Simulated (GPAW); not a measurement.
Records of electronic-structure calculations.

```json
{"subject": "Mg/Cu(110): work function by functional and basis", "lattice_ang": [[3.61, 0.0, 0.0], [0.0, 2.5527, 0.0], [0.0, 0.0, 25.3321]], "atoms": [["Cu", 0.0, 0.0, 0.3553], ["Cu", 0.5, 0.5, 0.4057], ["Cu", 0.0, 0.0, 0.456], ["Cu", 0.5, 0.5, 0.5086], ["Cu", 1.0, 0.0, 0.5568], ["Mg", 0.5, 1.0, 0.6305]], "method": "GPAW, PAW setups; slab in vacuum (and 2 further levels or steps)", "program": "GPAW 26.7.0", "settings_of_one_run": "mode pw, cutoff 400 eV, PBE, k mesh (9, 12), fermi-dirac smearing, smearing width 0.1 eV, nbands 200, dipole on, probe 6.8 Å", "cost": "10 runs, 2 h in all on 1 thread of Arm Neoverse V2, shared host (the runs of this entry)", "notes": "The in-plane lattice was kept as typed, which isn’t the functional’s own and leaves some strain; spin-orbit coupling and temperature are left out.", "results": {"work_function_upper_and_lower_face": "3.818 and 4.294 eV", "dipole_along_the_normal": "0.0242 e Å"}}
```

[Logs are printed without paths, hosts, clocks, repeated set-up lines and the standing remarks that a program may print on its own settings, such as how far it seeks lower states.]

[Hosts, paths, dates, database ids (printed as entryN), source tags and the programs' standing remarks are cut or masked in the printed files.]
